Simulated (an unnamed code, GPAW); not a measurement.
## Al chain with a Si atom bridging one bond: current against bias, fitted and tested on a withheld row

System: Al chain with a Si atom bridging one bond, 14 Al and 1 Si in the cell. Cell as run: a = 9.000, b = 9.000, c = 33.800 Å, angles 90.0, 90.0, 90.0°, 15 atoms.

Method: unnamed-code plane waves; relaxation of the junction with the lead ends held; GPAW LCAO, PAW setups; Landauer transmission from Green's functions with principal layers (ASE), zero bias (GPAW 26.7.0). Settings shared by all rows: DZP basis, PBE, grid spacing 0.2 Å, smearing width 0.1 eV, energies (-2, 2, 0.025) eV, broadening 0.0001 eV, 1×1×3 SCF mesh, 12 k-points along the leads, period 9.6 Å, temperature 300 K. The currents use the zero-bias T(E) throughout, which holds only while the bias is small against the distance to the nearest feature.

Current through one cell, from the zero-bias transmission. not self-consistent under bias; the bias window is split evenly.

Computed values, one withheld:

```tsv
bias (V)	current (μA)
0.1	7.48
0.2	14.89
0.5	36.16
1	58.60
1.5	?
2	83.42
```

Choose a law, fit it, and give the withheld current (bias = 1.5 V).

**Law.** With a transmission fixed at zero bias and a window split evenly, the current is odd in the bias: the first term is the conductance and the next ones follow the change of the transmission across the window. In symbols, I = c1 V + c3 V³ + c5 V⁵, with current in μA.

**Fit.** Least squares on 5 rows gives c1 = 77.0314, c3 = -21.5863 and c5 = 3.189.

```tsv
bias (V)	computed	fit	computed − fit
0.1	7.48	7.682	-0.202
0.2	14.89	15.235	-0.345
0.5	36.16	35.917	0.243
1	58.60	58.634	-0.034
2	83.42	83.420	0.000
```

In this fit the linear term is a conductance of 0.994 G₀ (G₀ = 77.48 μS).

**Prediction.** At bias = 1.5 V the law predicts 66.910 μA. The computed value is 71.34 μA, 4.430 above the prediction (6.6 % of it). The row lies between fitted rows, so this is an interpolation. The miss is 21 times the rms residual of the fit, 0.210.

So the prediction fails: the law follows the fitted rows but not this one.

Measured cost: 77 s on 1 thread of Intel Xeon 6975P-C (Granite Rapids), shared host (GPAW, transmission, PBE, LCAO, Al14Si, 15 atoms, k-mesh 1×1×3, basis dzp, transverse mesh 1×1).

[Logs are printed without paths, hosts, clocks, repeated set-up lines and the standing remarks that a program may print on its own settings, such as how far it seeks lower states.]

[Hosts, paths, dates, database ids (printed as entryN), source tags and the programs' standing remarks are cut or masked in the printed files.]
